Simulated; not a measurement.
# SrScSiH (built on the sites of a database entry of SrAlSiH): heat capacity C_V against temperature, fitted and tested on a withheld row

System: SrScSiH (built on the sites of a database entry of SrAlSiH), 1 Sr, 1 Sc, 1 Si and 1 H in the cell, space group P-6m2. Cell as run: a = 4.526, b = 4.526, c = 4.361 Å, angles 90.0, 90.0, 120.0°, 4 atoms. From the study “SrScSiH (built on the sites of a database entry of SrAlSiH): phonons and vibrational spectra”.

Method: DFT LDA, scalar-relativistic, plane waves, PAW. Settings shared by all rows: cutoff 420 eV, 12×12×12 k-mesh, 2×2×2 q-mesh, Methfessel-Paxton occupations, smearing width 0.2 eV. The program's warnings: eigensolver not converged, phonon interpolation lacks quadrupole term and structure snapped to symmetry. The q mesh stands for a supercell only 8.7 Å across, so branches between the solved wavevectors are rough. A phonon run warned that its eigensolver left some bands unconverged in a pass. The starting cell was built on a prototype and not taken from a measurement, so the phase need not exist. These are harmonic frequencies at zero temperature: anharmonic shifts, linewidths and thermal expansion are left out.

Harmonic thermodynamic functions per atom, from the density of states. Interpolated from a 2×2×2 q mesh, rough between the solved points.

The table, with one value held back:

```tsv
temperature (K)	heat capacity C_V (J/mol-atom/K)
0	0.00
50	5.05
100	11.26
200	16.81
300	19.64
400	21.33
500	22.38
600	23.05
700	23.50
800	?
900	24.03
1000	24.19
```

What heat capacity C_V should the row at temperature = 800 K hold? Fit a suitable law to the other rows.

**Law.** At high temperature the harmonic heat capacity approaches 3R as C_V = 3R (1 − Θ²/20T² + b/T⁴), a parabola in 1/T², with Θ the second-moment Debye temperature. Only rows above 0.85 × 3R are used. In symbols, C_V = c0 + c1 w + c2 w², w = 10⁴/T², with heat capacity C_V in J/mol-atom/K.

**Fit.** Least squares on 6 rows gives c0 = 24.9005, c1 = -73.9437 and c2 = 269.395.

```tsv
temperature (K)	w	computed	fit	computed − fit
400	0.0625	21.33	21.331	-0.001
500	0.04	22.38	22.374	0.006
600	0.027778	23.05	23.054	-0.004
700	0.020408	23.50	23.504	-0.004
900	0.012346	24.03	24.029	0.001
1000	0.01	24.19	24.188	0.002
```

The intercept, 24.9, stands against 3R = 24.94 J/(mol K). From the linear term, Θ = √(−20 × 10⁴ c1 / c0) = 771 K.

**Prediction.** At temperature = 800 K, w = 0.015625, so the law predicts 23.811 J/mol-atom/K. The computed value is 23.80 J/mol-atom/K, 0.011 below the prediction (under 0.1 % of it). The row lies between fitted rows, so this is an interpolation. The miss is 3 times the rms residual of the fit, 0.004.

The run (DFPT phonons, LDA, SrScSiH, 4 atoms, k-mesh 12×12×12, cutoff 420 eV, q-mesh 2×2×2) took 8.2 min on 8 threads of Arm Neoverse V1, shared host.

[Logs are printed without paths, hosts, clocks, repeated set-up lines and the standing remarks that a program may print on its own settings, such as how far it seeks lower states.]

[Hosts, paths, dates, database ids (printed as entryN), source tags and the programs' standing remarks are cut or masked in the printed files.]
